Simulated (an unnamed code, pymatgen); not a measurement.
# KLaMg: calculated diffraction lines

```cif
data_sample
_cell_length_a 6.04568
_cell_length_b 6.04568
_cell_length_c 7.37269
_cell_angle_alpha 90.0000
_cell_angle_beta 90.0000
_cell_angle_gamma 120.0000
_space_group_name_H-M_alt 'P6_3/mmc'
_space_group_IT_number 194
loop_
_space_group_symop_operation_xyz
  'x,y,z'
  '-x,-y,-z'
  'x-y,x,z+1/2'
  '-x+y,-x,-z+1/2'
  '-y,x-y,z'
  'y,-x+y,-z'
  '-x,-y,z+1/2'
  'x,y,-z+1/2'
  '-x+y,-x,z'
  'x-y,x,-z'
  'y,-x+y,z+1/2'
  '-y,x-y,-z+1/2'
  '-y,-x,-z+1/2'
  'y,x,z+1/2'
  '-x,-x+y,-z'
  'x,x-y,z'
  '-x+y,y,-z+1/2'
  'x-y,-y,z+1/2'
  'y,x,-z'
  '-y,-x,z'
  'x,x-y,-z+1/2'
  '-x,-x+y,z+1/2'
  'x-y,-y,-z'
  '-x+y,y,z'
loop_
_atom_site_label
_atom_site_type_symbol
_atom_site_fract_x
_atom_site_fract_y
_atom_site_fract_z
_atom_site_occupancy
  La1 La 0.000000 0.000000 0.000000 1
  K1 K 0.333333 0.666667 0.750000 1
  Mg1 Mg 0.333333 0.666667 0.250000 1
```

The structure is made up (other elements in a known structure type) and was relaxed with DFT (r2SCAN) in that symmetry; it need not be stable.

Give the powder pattern for neutrons of λ = 2.41 Å, 2θ from 5° to 80° (lines of intensity 1 or more; no thermal factor).

```csv
2θ (°),d (Å),I,hkl
26.612,5.2357,12.1,100
32.793,4.2688,2.6,101
46.985,3.0228,92.2,110
47.128,3.0142,100.0,102
54.813,2.6179,3.3,200
68.744,2.1344,55.7,202
75.023,1.9789,4.2,210
78.170,1.9113,1.3,211
```

The strongest lines are 102 at 47.13°, 110 at 46.98° and 202 at 68.74°. Calculated with pymatgen: kinematic powder neutron diffraction, constant wavelength, bound coherent scattering lengths of natural elements, Lorentz factor 1/(sin² θ cos θ), nuclear scattering alone.

Intensity goes as |F|² × multiplicity × Lorentz factor, with F = Σ b exp(−B s²) × Σ exp 2πi(hx + ky + lz) over the elements, s = sin θ/λ (b in fm):

| hkl | s (Å⁻¹) | La: b·T × phase sum | K: b·T × phase sum | Mg: b·T × phase sum | abs F | m | L | I |
| --- | --- | --- | --- | --- | --- | --- | --- | --- |
| 102 | 0.166 | 8.24 × (2.00) | 3.67 × (1.00) | 5.38 × (1.00) | 25.5 | 12 | 6.8 | 100.0 |
| 210 | 0.253 | 8.24 × (2.00) | 3.67 × (-1.00) | 5.38 × (-1.00) | 7.4 | 12 | 3.4 | 4.2 |
| 202 | 0.234 | 8.24 × (2.00) | 3.67 × (1.00) | 5.38 × (1.00) | 25.5 | 12 | 3.8 | 55.7 |

For 102, |F| is 74 % of what all atoms in phase would give; for 210 it is 22 %.

Wall times of the underlying runs (KLaMg), all on 4 threads of Intel Xeon Platinum 8223CL at 3.00GHz (Skylake/Cascade Lake), shared host:

| program | run | level | atoms | k-mesh | cutoff | wall time |
| --- | --- | --- | --- | --- | --- | --- |
| pymatgen | neutron powder pattern | – | – | – | – | 2.6 s |
| unnamed code | cell relaxation | r2SCAN | 6 | 6×6×3 | 500 eV | 57 s |

[Logs are printed without paths, hosts, clocks, repeated set-up lines and the standing remarks that a program may print on its own settings, such as how far it seeks lower states.]

[A formula made up here can match a known compound.]
